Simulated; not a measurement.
Consider W(100).

The structure is that after relaxation.

The cell holds 5 atoms: 5 W. Its edges and angles: a = 3.160 Å, b = 3.160 Å, c = 24.320 Å, α = 90.0°, β = 90.0°, γ = 90.0°. Vacuum lies along c.

```
W
1.0
     3.16000    0.00000    0.00000
     0.00000    3.16000    0.00000
     0.00000    0.00000   24.32000
W
5
Direct
  0.00000 0.00000 0.37007
  0.50000 0.50000 0.43503
  0.00000 0.00000 0.49921
  0.50000 0.50000 0.56626
  0.00000 0.00000 0.62451
```

Method: plane-wave DFT, PBE-D3(BJ), built-in PAW. Run with cutoff 420 eV, 10×10×1 k-mesh, smearing width 0.1 eV, metal W, face 100, adsorbate S, site hollow, 5 layers, coverage 0, PAW set soft 2. Values taken over the cell's volume include its vacuum.

Running mean over 1.58 Å of the planar mean; the ramp of the sawtooth is left out.

Q: Predict the electron's electrostatic potential energy less the Fermi level against z.

In the vacuum the potential turns flat, and its height over the Fermi level, 4.25 eV, is the work function of the face beside that plateau.

Table of electron's electrostatic potential energy less the Fermi level by z:

z (Å), electron's electrostatic potential energy less the Fermi level (eV) and a bar from the least value:
```
      3.0        4.3 ##############################
      3.5        4.3 ##############################
      4.0        4.3 ##############################
      4.5        4.2 ##############################
      5.0        4.2 ##############################
      5.5        4.2 ##############################
      6.0        4.2 ##############################
      6.5        4.0 ##############################
      7.0        3.4 #############################
      7.5        1.7 ##########################
      8.0       -2.6 ###################
      8.5       -8.0 ##########
      9.0      -11.3 ####
      9.5      -12.1 ###
     10.0      -12.4 ###
     10.5      -12.6 ##
     11.0      -12.8 ##
     11.5      -12.9 ##
     12.0      -12.7 ##
     12.5      -12.3 ###
     13.0      -12.2 ###
     13.5      -12.6 ##
     14.0      -13.6 #
     14.5      -14.0 
     15.0      -12.9 ##
     15.5       -9.8 #######
     16.0       -4.7 ###############
     16.5        0.4 ########################
     17.0        2.9 ############################
     17.5        3.7 #############################
     18.0        4.0 ##############################
     18.5        4.1 ##############################
     19.0        4.1 ##############################
     19.5        4.1 ##############################
     20.0        4.1 ##############################
     20.5        4.1 ##############################
     21.0        4.1 ##############################
```

Wall times in the study that this comes from, which may hold more runs than are used here, all on 4 threads of Arm Neoverse V1, shared host:

| run | level | formula | atoms | k-mesh | cutoff | wall time |
| --- | --- | --- | --- | --- | --- | --- |
| relaxation of atoms | PBE-D3(BJ) | W | 5 | 10×10×1 | 420 eV | 27 s |
| relaxation of atoms | PBE-D3(BJ) | W45S | 46 | 4×4×1 | 420 eV | 40 min |
| relaxation of atoms and DOS | PBE-D3(BJ) | W20S | 21 | 5×5×1 | 420 eV | 8.5 min |
| relaxation of atoms and DOS | PBE-D3(BJ) | W10S | 22 | 5×5×1 | 420 eV | 5 min |
| relaxation of atoms | PBE-D3(BJ) | W5S | 6 | 10×10×1 | 420 eV | 54 s |
| SCF | LDA | W20S | 21 | 5×5×1 | 420 eV | 62 s |
| SCF | PBE | W20S | 21 | 5×5×1 | 420 eV | 63 s |
| SCF | revPBE | W20S | 21 | 5×5×1 | 420 eV | 63 s |
| SCF | r2SCAN | W20S | 21 | 5×5×1 | 500 eV | 1.9 min |
| relaxation of atoms (altered settings) | PBE-D3(BJ) | W5S | 6 | 10×10×1 | 699.3 eV | 1.7 min |
| relaxation of atoms (altered settings) | PBE+D3(BJ) | W | 5 | 10×10×1 | 420 eV | 27 s |

[Logs are printed without paths, hosts, clocks, repeated set-up lines and the standing remarks that a program may print on its own settings, such as how far it seeks lower states.]

[Hosts, paths, dates, database ids (printed as entryN), source tags and the programs' standing remarks are cut or masked in the printed files.]

[Maps of the electrostatic potential energy from the program leave out the sawtooth potential of an applied field or a dipole correction, so their vacuum need not be flat; planar profiles and work functions include it.]
